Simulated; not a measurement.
# A low-energy model for TaS2 (1T sheet): bands, U and J, part 2 of 2

Aim: U, U′ and J for the Ta t2g shell of TaS2 (1T sheet).

Non-magnetic PBEsol, then constrained RPA, plane waves, PAW.

So far. Step 3 (Constrained RPA: Ta t2g, bands v1 to c2, 6×6×1 mesh …): On the Ta t2g shell, screening brings the on-site interaction from 8.7 eV down to U = 1.97 eV.

### Step 4. Constrained RPA: Ta t2g + anion p, bands v7 to c2, 6×6×1 mesh, medium accuracy

Level of this step: constrained RPA on PBEsol, plane waves, PAW.

The input, input.yaml:

```yaml
crystal:
  lattice:
    - [0.0, 2.35348225, 2.35348225]
    - [2.35348225, -2.35348225, 0.0]
    - [17.09949059, 17.09949059, -17.09949059]
  atoms:
    - { symbol: Ta, position: [0.0, 0.0, 0.3192165679] }
    - { symbol: S, position: [0.3333333333, 0.6666666667, 0.3709916613] }
    - { symbol: S, position: [0.6666666667, 0.3333333333, 0.2674414745] }
  periodic: [true, true, false]
kpoints:
  mp_grid: { grid: [12, 12, 1] }
hamiltonian:
  xc: pbesol
scf:
  occupations: { method: gaussian, width: 0.08 }
  n_extra_bands: 19
  max_iter: 150
  lower_state_search: "off"
output:
  crpa:
    kmesh: [6, 6, 1]
    target_bands: [v7, c2]
    projections:
      - { species: Ta, l: d, shell: 5, orbitals: [dxz, dyz, dxy] }
      - { species: S, l: p, shell: 3 }
  local_orbitals:
    kmesh: [12, 12, 1]
    orbitals:
      - { species: Ta, l: d, shell: 5, orbitals: [dxz, dyz, dxy] }
      - { species: S, l: p, shell: 3 }
    window: { bands: [v7, c2] }
    seedname: lo
```

Launch:

```sh
dft run input.yaml --threads 4 --pin off --max-ram 14745MiB --backend cpu --events-out ev --progress --plain --runs-dir out
```

Numbers of over 12 decimals in the logs are rounded to 6 here.

Output:

```text
[...]
Crystal: 3 atoms, lattice volume = 284.136 Å³
Basis set: ecut = 420 eV, 5655 PW (Γ)
Bands: 32, of which v1, the nominal top of the filled ones, is band 13 counted from 1 (12 counted from 0)
Symmetry: 12 space group operations
[...]
k-points: 19 of 144
[...]
SCF iter   1: F=—  HF=-11579.527501 eV  |F-HF|=—  |Δ(HF+E_count)|=         —  Δρ=3.24e-3  dr2=6.96e-2  ethr=1.77e-3  ⟨swp⟩=12.1  Hψ=5188  notcnv=0  defer=141
[...]
SCF iter   6: F=-11579.517295 eV  HF=-11579.517295 eV  |F-HF|=1.49e-7  |Δ(HF+E_count)|=   1.68e-6  Δρ=4.77e-6  dr2=6.35e-8  ethr=4.00e-10  ⟨swp⟩=21.6  Hψ=6197  notcnv=0
SCF 1 converged in 6 iterations: F = -11579.517295 eV  dr2 = 6.35e-8
[...]
cRPA screening: q 1/36
cRPA screening: q 2/36
cRPA screening: q 6/36 (q-point 3)
cRPA screening: q 10/36 (q-point 4)
cRPA screening: q 12/36 (q-point 8)
cRPA screening: q 14/36 (q-point 9)
cRPA screening: q 18/36 (q-point 10)
cRPA screening: q 22/36 (q-point 11)
cRPA screening: q 26/36 (q-point 12)
cRPA screening: q 28/36 (q-point 15)
cRPA screening: q 30/36 (q-point 16)
cRPA screening: q 34/36 (q-point 17)
cRPA screening: q 36/36 (q-point 22)
SCF converged after 6 iterations
Free energy (F): -11579.517295 eV
[...]
Internal energy: -11579.511942 eV  (E = F + TS)
E sigma→0 (E₀):  -11579.514618 eV
Entropy (-TS):   -0.005353 eV (-1.784 meV/atom)
Fermi energy:    -5.055767 eV
[...]
--- Band table (eV; the first three rows and the last of 19) ---
  k-point 0: bands = [... 9 lower, -7.7552, -5.7158, -5.7158, -4.9449, -4.9449, -4.7358, -0.9848, -0.9848, ... 15 higher]
  k-point 1: bands = [... 9 lower, -7.4572, -6.5698, -6.1614, -4.9285, -4.4731, -4.3743, -1.3484, -1.0197, ... 15 higher]
  k-point 2: bands = [... 9 lower, -7.9408, -7.1293, -6.7094, -5.2054, -3.8813, -3.8506, -1.7176, -1.0232, ... 15 higher]
  k-point 18: bands = [... 9 lower, -8.7041, -8.7041, -8.5619, -3.5979, -3.4207, -3.4207, -0.6044, -0.6044, ... 15 higher]
  the weakly bound empty levels are not read free of the cell's end (no_gap_told)
[...]
χ-basis size per q: N_G = 1007..1053
[...]
Each shell's averages of U are screened by what lies outside the whole window alone: parameters of one model of all the shells.
    Site 0, 5D, 3 of 5 d orbitals (Wannier functions 1, 2, 3; wannier90's mr 2, 3, 5):
      screened: U = 4.6288 eV, U' = 3.9010 eV, J = 0.3390 eV
      screened, to within: U = 9.6e-3 eV, U' = 9.6e-3 eV, J = 5.9e-4 eV
      bare: V = 11.4542 eV, V' = 10.4738 eV, J = 0.4556 eV
    Site 1, 3P, 3 of 3 p orbitals (Wannier functions 4, 5, 6; wannier90's mr 1, 2, 3):
      screened: U = 5.1436 eV, U' = 4.2157 eV, J = 0.3872 eV
      screened, to within: U = 1.2e-2 eV, U' = 1.2e-2 eV, J = 8.7e-4 eV
      bare: V = 11.7626 eV, V' = 10.2825 eV, J = 0.6155 eV
    Site 2, 3P, 3 of 3 p orbitals (Wannier functions 7, 8, 9; wannier90's mr 1, 2, 3):
      screened: U = 5.1436 eV, U' = 4.2157 eV, J = 0.3872 eV
      screened, to within: U = 1.2e-2 eV, U' = 1.2e-2 eV, J = 8.7e-4 eV
      bare: V = 11.7626 eV, V' = 10.2825 eV, J = 0.6155 eV
[...]
```

Elapsed: 3.8 min, on 4 threads of Arm Neoverse V1, shared host; peak memory 1.8 GiB; 15 min of CPU time.

This step gave:

- U: 4.629 eV
- U prime (inter-orbital): 3.901 eV
- J: 0.3390 eV
- bare V: 11.45 eV
- bare J: 0.4556 eV
- stated bound on U: 0.009584 eV
- U over bare V: 0.4041
- electrons in the window: 13.00
- head of the constrained inverse dielectric matrix: 0.7190
- least eigenvalue of the projection's overlap: 0.4598
- target functions: 9
- bands in the sums: 30
- r.m.s. miss of the model bands: 0.003576 eV
- width of the target bands: 10.09 eV
- weight of the projected orbitals in the window: 0.9363

On the Ta t2g shell, screening brings the on-site interaction from 11.5 eV down to U = 4.63 eV.

Kanamori averages over each shell's functions. Crpa shells, by row:

| site | element | shell | orbitals | U (eV) | U' (eV) | J (eV) | bare V (eV) | bare V' (eV) | bare J (eV) | bound on U (eV) |
| --- | --- | --- | --- | --- | --- | --- | --- | --- | --- | --- |
| 1 | Ta | 5D | 3 | 4.629 | 3.901 | 0.339 | 11.45 | 10.47 | 0.4556 | 0.009584 |
| 2 | S | 3P | 3 | 5.144 | 4.216 | 0.3872 | 11.76 | 10.28 | 0.6155 | 0.0114 |
| 3 | S | 3P | 3 | 5.144 | 4.216 | 0.3872 | 11.76 | 10.28 | 0.6155 | 0.0114 |

Projected local orbitals of the target window. Electronic bands along the path, in eV, zero at the Fermi level; # counts the bands kept:

| point | #3 | #4 | #5 | #6 | #7 | #8 | #9 |
| --- | --- | --- | --- | --- | --- | --- | --- |
| Γ | -3.84 | -2.70 | -0.66 | -0.66 | 0.11 | 0.11 | 0.32 |
| halfway | -4.18 | -3.62 | -2.15 | -1.96 | -0.59 | 1.63 | 1.69 |
| M | -4.42 | -3.90 | -2.84 | -1.91 | -1.20 | 2.60 | 3.19 |
| halfway | -4.27 | -3.91 | -3.54 | -2.93 | 0.05 | 2.29 | 2.62 |
| K | -5.37 | -3.65 | -3.65 | -3.51 | 1.46 | 1.64 | 1.64 |
| halfway | -4.61 | -3.37 | -3.23 | -2.06 | 0.28 | 0.76 | 2.42 |
| Γ | -3.84 | -2.70 | -0.66 | -0.66 | 0.11 | 0.11 | 0.32 |

The same for Kohn-Sham, solved directly:

| point | #3 | #4 | #5 | #6 | #7 | #8 | #9 |
| --- | --- | --- | --- | --- | --- | --- | --- |
| Γ | -3.84 | -2.70 | -0.66 | -0.66 | 0.11 | 0.11 | 0.32 |
| M | -4.42 | -3.90 | -2.84 | -1.91 | -1.20 | 2.60 | 3.19 |
| K | -5.37 | -3.65 | -3.65 | -3.51 | 1.46 | 1.64 | 1.64 |
| Γ | -3.84 | -2.70 | -0.66 | -0.66 | 0.11 | 0.11 | 0.32 |

The first set of electronic bands as a text plot (rows in eV):

```
    3.0 |                 *********            *****
    2.6 |               *************        **     **
    2.1 |           ****           *****   **         ***
    1.7 |         **                    ***
    1.3 |     ****                      *******          **
    0.9 |   ****                      **     ****************
    0.5 |***                        **            ****     ******
    0.0 |*******                   *                  ***********
   -0.4 |       ****            ***
   -0.8 |***        ****       *                             ****
   -1.2 | ****          *******                              ***
   -1.6 |   ******                                       ****
   -2.1 |     *****************                     *********
   -2.5 | ******    ****       *               *****         ***
   -2.9 |*              *************        **       *****     *
   -3.3 |       **                ** ********       *****
   -3.8 |*******************************************     ********
   -4.2 | ****    **    ****    *****        *****    ***    ***
   -4.6 |     **    ****    ****     *       **   ****   ****
   -5.0 |       ********************* ***  **       *****
   -5.4 |         **                 ********************
   -5.9 |     ****  ****              ***  *******       **
   -6.3 |*****          **          **                     ******
   -6.7 |                 **********
         Γ                   M           K                      Γ
```

Onsite levels, by row:

| orbital | level less Fermi level (eV) |
| --- | --- |
| Ta1 dxz | -0.188 |
| Ta1 dyz | -0.188 |
| Ta1 dxy | -0.188 |
| S2 pz | -3.3 |
| S2 px | -3.3 |
| S2 py | -3.3 |
| S3 pz | -3.3 |
| S3 px | -3.3 |
| S3 py | -3.3 |

Largest distinct elements between sites. Hoppings, by row:

| from | to | cell | distance (Å) | t (eV) |
| --- | --- | --- | --- | --- |
| Ta1 dxy | S3 px | -1 0 0 | 2.458 | 1.194 |
| Ta1 dxz | Ta1 dxz | -1 -1 0 | 3.328 | -0.9243 |
| S3 pz | S2 pz | -1 -1 0 | 4.917 | 0.8816 |
| Ta1 dxy | Ta1 dyz | 1 1 0 | 3.328 | 0.2918 |
| S2 px | S2 px | -1 -1 0 | 3.328 | 0.2563 |
| Ta1 dyz | Ta1 dyz | 1 1 0 | 3.328 | 0.2441 |
| S2 pz | S2 px | -1 -1 0 | 3.328 | 0.2181 |
| S3 pz | S2 pz | 0 -1 0 | 3.619 | 0.2073 |
| S3 pz | S3 px | -1 -1 0 | 3.328 | 0.2045 |
| Ta1 dxz | Ta1 dxz | 2 2 0 | 6.657 | 0.1401 |
| S3 pz | S2 pz | 1 1 0 | 4.917 | -0.1399 |
| S3 py | Ta1 dxz | 0 -1 0 | 4.138 | -0.1113 |

### Step 5. Constrained RPA: Ta d + anion p, bands v7 to c4, 6×6×1 mesh, medium accuracy

input.yaml, the sections that differ from step 4:

```yaml
output:
  crpa:
    kmesh: [6, 6, 1]
    target_bands: [v7, c4]
    projections: [{ species: Ta, l: d, shell: 5 }, { species: S, l: p, shell: 3 }]
  local_orbitals:
    kmesh: [12, 12, 1]
    orbitals: [{ species: Ta, l: d, shell: 5 }, { species: S, l: p, shell: 3 }]
    window: { bands: [v7, c4] }
    seedname: lo
# crystal, kpoints, hamiltonian, scf: as in step 4
```

Output:

```text
[...]
Crystal: 3 atoms, lattice volume = 284.136 Å³
Basis set: ecut = 420 eV, 5655 PW (Γ)
Bands: 32, of which v1, the nominal top of the filled ones, is band 13 counted from 1 (12 counted from 0)
Symmetry: 12 space group operations
[...]
k-points: 19 of 144
[...]
SCF iter   1: F=—  HF=-11579.527501 eV  |F-HF|=—  |Δ(HF+E_count)|=         —  Δρ=3.24e-3  dr2=6.96e-2  ethr=1.77e-3  ⟨swp⟩=12.1  Hψ=5188  notcnv=0  defer=141
[...]
SCF iter   6: F=-11579.517295 eV  HF=-11579.517295 eV  |F-HF|=1.49e-7  |Δ(HF+E_count)|=   1.68e-6  Δρ=4.77e-6  dr2=6.35e-8  ethr=4.00e-10  ⟨swp⟩=21.6  Hψ=6197  notcnv=0
SCF 1 converged in 6 iterations: F = -11579.517295 eV  dr2 = 6.35e-8
[...]
cRPA screening: q 1/36
cRPA screening: q 2/36
cRPA screening: q 6/36 (q-point 3)
cRPA screening: q 10/36 (q-point 4)
cRPA screening: q 12/36 (q-point 8)
cRPA screening: q 14/36 (q-point 9)
cRPA screening: q 18/36 (q-point 10)
cRPA screening: q 22/36 (q-point 11)
cRPA screening: q 26/36 (q-point 12)
cRPA screening: q 28/36 (q-point 15)
cRPA screening: q 30/36 (q-point 16)
cRPA screening: q 34/36 (q-point 17)
cRPA screening: q 36/36 (q-point 22)
SCF converged after 6 iterations
Free energy (F): -11579.517295 eV
[...]
Internal energy: -11579.511942 eV  (E = F + TS)
E sigma→0 (E₀):  -11579.514618 eV
Entropy (-TS):   -0.005353 eV (-1.784 meV/atom)
Fermi energy:    -5.055767 eV
[...]
--- Band table (eV; the first three rows and the last of 19) ---
  k-point 0: bands = [... 9 lower, -7.7552, -5.7158, -5.7158, -4.9449, -4.9449, -4.7358, -0.9848, -0.9848, ... 15 higher]
  k-point 1: bands = [... 9 lower, -7.4572, -6.5698, -6.1614, -4.9285, -4.4731, -4.3743, -1.3484, -1.0197, ... 15 higher]
  k-point 2: bands = [... 9 lower, -7.9408, -7.1293, -6.7094, -5.2054, -3.8813, -3.8506, -1.7176, -1.0232, ... 15 higher]
  k-point 18: bands = [... 9 lower, -8.7041, -8.7041, -8.5619, -3.5979, -3.4207, -3.4207, -0.6044, -0.6044, ... 15 higher]
  the weakly bound empty levels are not read free of the cell's end (no_gap_told)
[...]
bands read: the sum over 34 bands ends inside a degenerate multiplet in 3 slots, whose members it reads at an even weight; the widest, k=0: bands 34 to 35 (counted from 1) at 1/2 each
  χ-basis size per q: N_G = 1007..1053
[...]
Site 0, 5D, 5 of 5 d orbitals (Wannier functions 1, 2, 3, 4, 5; wannier90's mr 1, 2, 3, 4, 5):
      screened: U = 6.0148 eV, U' = 5.3455 eV, J = 0.3070 eV
      screened, to within: U = 1.9e-2 eV, U' = 1.9e-2 eV, J = 5.9e-4 eV
      bare: V = 11.1004 eV, V' = 10.2135 eV, J = 0.4024 eV
    Site 1, 3P, 3 of 3 p orbitals (Wannier functions 6, 7, 8; wannier90's mr 1, 2, 3):
      screened: U = 6.6122 eV, U' = 5.6942 eV, J = 0.4348 eV
      screened, to within: U = 2.1e-2 eV, U' = 2.1e-2 eV, J = 1.1e-3 eV
      bare: V = 12.0355 eV, V' = 10.6544 eV, J = 0.6470 eV
    Site 2, 3P, 3 of 3 p orbitals (Wannier functions 9, 10, 11; wannier90's mr 1, 2, 3):
      screened: U = 6.6122 eV, U' = 5.6942 eV, J = 0.4348 eV
      screened, to within: U = 2.1e-2 eV, U' = 2.1e-2 eV, J = 1.1e-3 eV
      bare: V = 12.0355 eV, V' = 10.6544 eV, J = 0.6470 eV
[...]
```

Wall time 5.1 min (4 threads); peak memory 2 GiB; 20 min of CPU time.

Numbers from this step:

```yaml
u: 6.015 eV
u_prime_inter_orbital: 5.346 eV
j: 0.3070 eV
bare_v: 11.10 eV
bare_j: 0.4024 eV
stated_bound_on_u: 0.01894 eV
u_over_bare_v: 0.5419
electrons_in_the_window: 13
head_of_the_constrained_inverse_dielectric_matrix: 0.8412
least_eigenvalue_of_the_projection_s_overlap: 0.07188
target_functions: 11
bands_in_the_sums: 34
r_m_s_miss_of_the_model_bands: 0.01153 eV
width_of_the_target_bands: 12.36 eV
weight_of_the_projected_orbitals_in_the_window: 0.9040
```

On the Ta d shell, screening brings the on-site interaction from 11.1 eV down to U = 6.01 eV.

Kanamori averages over each shell's functions. Crpa shells, by row:

| site | element | shell | orbitals | U (eV) | U' (eV) | J (eV) | bare V (eV) | bare V' (eV) | bare J (eV) | bound on U (eV) |
| --- | --- | --- | --- | --- | --- | --- | --- | --- | --- | --- |
| 1 | Ta | 5D | 5 | 6.015 | 5.346 | 0.307 | 11.1 | 10.21 | 0.4024 | 0.01894 |
| 2 | S | 3P | 3 | 6.612 | 5.694 | 0.4348 | 12.04 | 10.65 | 0.647 | 0.02087 |
| 3 | S | 3P | 3 | 6.612 | 5.694 | 0.4348 | 12.04 | 10.65 | 0.647 | 0.02087 |

Density-density elements U_iijj, eV. U matrix, by row:

| orbital | Ta1 dz2 | Ta1 dxz | Ta1 dyz | Ta1 dx2-y2 | Ta1 dxy | S2 pz | S2 px | S2 py | S3 pz | S3 px | S3 py |
| --- | --- | --- | --- | --- | --- | --- | --- | --- | --- | --- | --- |
| Ta1 dz2 | 5.587 | 5.397 | 5.397 | 4.895 | 5.155 | 3.082 | 3.262 | 3.073 | 3.606 | 3.337 | 3.337 |
| Ta1 dxz | 5.397 | 6.3 | 5.554 | 5.236 | 5.554 | 3.342 | 3.563 | 3.284 | 3.563 | 3.342 | 3.284 |
| Ta1 dyz | 5.397 | 5.554 | 6.3 | 5.236 | 5.554 | 3.095 | 3.271 | 3.095 | 3.563 | 3.284 | 3.342 |
| Ta1 dx2-y2 | 4.895 | 5.236 | 5.236 | 5.587 | 5.477 | 3.246 | 3.491 | 3.255 | 3.147 | 2.991 | 2.991 |
| Ta1 dxy | 5.155 | 5.554 | 5.554 | 5.477 | 6.3 | 3.284 | 3.563 | 3.342 | 3.271 | 3.095 | 3.095 |
| S2 pz | 3.082 | 3.342 | 3.095 | 3.246 | 3.284 | 6.612 | 5.694 | 5.694 | 2.707 | 2.719 | 2.653 |
| S2 px | 3.262 | 3.563 | 3.271 | 3.491 | 3.563 | 5.694 | 6.612 | 5.694 | 2.719 | 2.707 | 2.653 |
| S2 py | 3.073 | 3.284 | 3.095 | 3.255 | 3.342 | 5.694 | 5.694 | 6.612 | 2.653 | 2.653 | 2.605 |
| S3 pz | 3.606 | 3.563 | 3.563 | 3.147 | 3.271 | 2.707 | 2.719 | 2.653 | 6.612 | 5.694 | 5.694 |
| S3 px | 3.337 | 3.342 | 3.284 | 2.991 | 3.095 | 2.719 | 2.707 | 2.653 | 5.694 | 6.612 | 5.694 |
| S3 py | 3.337 | 3.284 | 3.342 | 2.991 | 3.095 | 2.653 | 2.653 | 2.605 | 5.694 | 5.694 | 6.612 |

Exchange elements U_ijji, eV. J matrix, by row:

| orbital | Ta1 dz2 | Ta1 dxz | Ta1 dyz | Ta1 dx2-y2 | Ta1 dxy | S2 pz | S2 px | S2 py | S3 pz | S3 px | S3 py |
| --- | --- | --- | --- | --- | --- | --- | --- | --- | --- | --- | --- |
| Ta1 dz2 | - | 0.243 | 0.243 | 0.346 | 0.338 | 0.017 | 0.054 | 0.028 | 0.166 | 0.074 | 0.074 |
| Ta1 dxz | 0.243 | - | 0.359 | 0.306 | 0.359 | 0.055 | 0.094 | 0.011 | 0.094 | 0.055 | 0.011 |
| Ta1 dyz | 0.243 | 0.359 | - | 0.306 | 0.359 | 0.006 | 0.021 | 0.006 | 0.094 | 0.011 | 0.055 |
| Ta1 dx2-y2 | 0.346 | 0.306 | 0.306 | - | 0.211 | 0.062 | 0.129 | 0.051 | 0.016 | 0.005 | 0.005 |
| Ta1 dxy | 0.338 | 0.359 | 0.359 | 0.211 | - | 0.011 | 0.094 | 0.055 | 0.021 | 0.006 | 0.006 |
| S2 pz | 0.017 | 0.055 | 0.006 | 0.062 | 0.011 | - | 0.435 | 0.435 | 0.006 | 0.007 | 0.006 |
| S2 px | 0.054 | 0.094 | 0.021 | 0.129 | 0.094 | 0.435 | - | 0.435 | 0.007 | 0.006 | 0.006 |
| S2 py | 0.028 | 0.011 | 0.006 | 0.051 | 0.055 | 0.435 | 0.435 | - | 0.006 | 0.006 | 0.001 |
| S3 pz | 0.166 | 0.094 | 0.094 | 0.016 | 0.021 | 0.006 | 0.007 | 0.006 | - | 0.435 | 0.435 |
| S3 px | 0.074 | 0.055 | 0.011 | 0.005 | 0.006 | 0.007 | 0.006 | 0.006 | 0.435 | - | 0.435 |
| S3 py | 0.074 | 0.011 | 0.055 | 0.005 | 0.006 | 0.006 | 0.006 | 0.001 | 0.435 | 0.435 | - |

Projected local orbitals of the target window. The electronic bands at the labelled points (eV, zero at the Fermi level; # counts the bands kept):

| point | #3 | #4 | #5 | #6 | #7 | #8 | #9 | #10 |
| --- | --- | --- | --- | --- | --- | --- | --- | --- |
| Γ | -3.84 | -2.70 | -0.66 | -0.66 | 0.11 | 0.11 | 0.32 | 4.07 |
| halfway | -4.18 | -3.62 | -2.15 | -1.96 | -0.59 | 1.63 | 1.69 | 3.58 |
| M | -4.42 | -3.90 | -2.84 | -1.91 | -1.20 | 2.60 | 3.19 | 4.64 |
| halfway | -4.27 | -3.91 | -3.54 | -2.93 | 0.05 | 2.29 | 2.62 | 3.87 |
| K | -5.37 | -3.65 | -3.65 | -3.51 | 1.46 | 1.64 | 1.64 | 4.45 |
| halfway | -4.61 | -3.37 | -3.23 | -2.06 | 0.28 | 0.76 | 2.42 | 3.38 |
| Γ | -3.84 | -2.70 | -0.66 | -0.66 | 0.11 | 0.11 | 0.32 | 4.07 |

The same for Kohn-Sham, solved directly:

| point | #3 | #4 | #5 | #6 | #7 | #8 | #9 | #10 |
| --- | --- | --- | --- | --- | --- | --- | --- | --- |
| Γ | -3.84 | -2.70 | -0.66 | -0.66 | 0.11 | 0.11 | 0.32 | 4.07 |
| M | -4.42 | -3.90 | -2.84 | -1.91 | -1.20 | 2.60 | 3.19 | 4.64 |
| K | -5.37 | -3.65 | -3.65 | -3.51 | 1.46 | 1.64 | 1.64 | 4.45 |
| Γ | -3.84 | -2.70 | -0.66 | -0.66 | 0.11 | 0.11 | 0.32 | 4.07 |

### Step 6. The windows together

Times are wall times on 4 threads of Arm Neoverse V1, shared host, good to a factor of about two.

| target | bands | functions | width (eV) | bare V (eV) | U (eV) | U′ (eV) | J (eV) | U/V | time |
| --- | --- | --- | --- | --- | --- | --- | --- | --- | --- |
| Ta t2g | v1–c2 | 3 | 4.38 | 8.69 | 1.97 | 1.53 | 0.20 | 0.23 | 64 s |
| Ta t2g + anion p | v7–c2 | 9 | 10.09 | 11.45 | 4.63 | 3.90 | 0.34 | 0.40 | 3.8 min |
| Ta d + anion p | v7–c4 | 11 | 12.36 | 11.10 | 6.01 | 5.35 | 0.31 | 0.54 | 5.1 min |

### Step 7. Summary of results

| Quantity | Value |
| --- | --- |
| Ta t2g | U 1.97 eV, U′ 1.53 eV, J 0.20 eV, bare V 8.7 eV |
| Ta t2g + anion p | U 4.63 eV, U′ 3.90 eV, J 0.34 eV, bare V 11.5 eV |
| Ta d + anion p | U 6.01 eV, U′ 5.35 eV, J 0.31 eV, bare V 11.1 eV |
| method | constrained RPA on non-magnetic PBEsol, 6×6×1 mesh, static; search for lower states off |

What this shows: For Ta t2g, screening cuts the on-site interaction from 8.69 eV to 1.97 eV. U − 2J differs from U′ by +0.04 eV, so the Kanamori relation holds well. U is 0.45 times the width of the target bands. With the window Ta t2g + anion p U becomes 4.63 eV and the bare V 11.45 eV, so U/V goes from 0.23 to 0.40. With the window Ta d + anion p U becomes 6.01 eV and the bare V 11.10 eV, so U/V goes from 0.23 to 0.54. The parent state is non-magnetic and the interaction static (zero frequency); U depends on the window and the orbitals, so it belongs to this model alone. The bands cross the Fermi level under this constraint, which need not be the crystal's state: magnetic order, correlation or a lattice distortion may open a gap. Spin-orbit coupling, which is strong for atoms this heavy, is left out. A window that holds the anion p bands defines a model with explicit ligands; its U belongs to that model and is not the U of DFT+U. The projection onto the target orbitals is poor in Ta d + anion p, so those functions are not clean atomic-like orbitals.

[Paths, hosts, dates, memory and timing lines, banners, echoed tables and standing remarks are left out of the program output.]

[Logs are printed without paths, hosts, clocks, repeated set-up lines and the standing remarks that a program may print on its own settings, such as how far it seeks lower states.]

[Runs of the session that timed out or met a known fault of the program may be left out.]

[Hosts, paths, dates, database ids (printed as entryN), source tags and the programs' standing remarks are cut or masked in the printed files.]
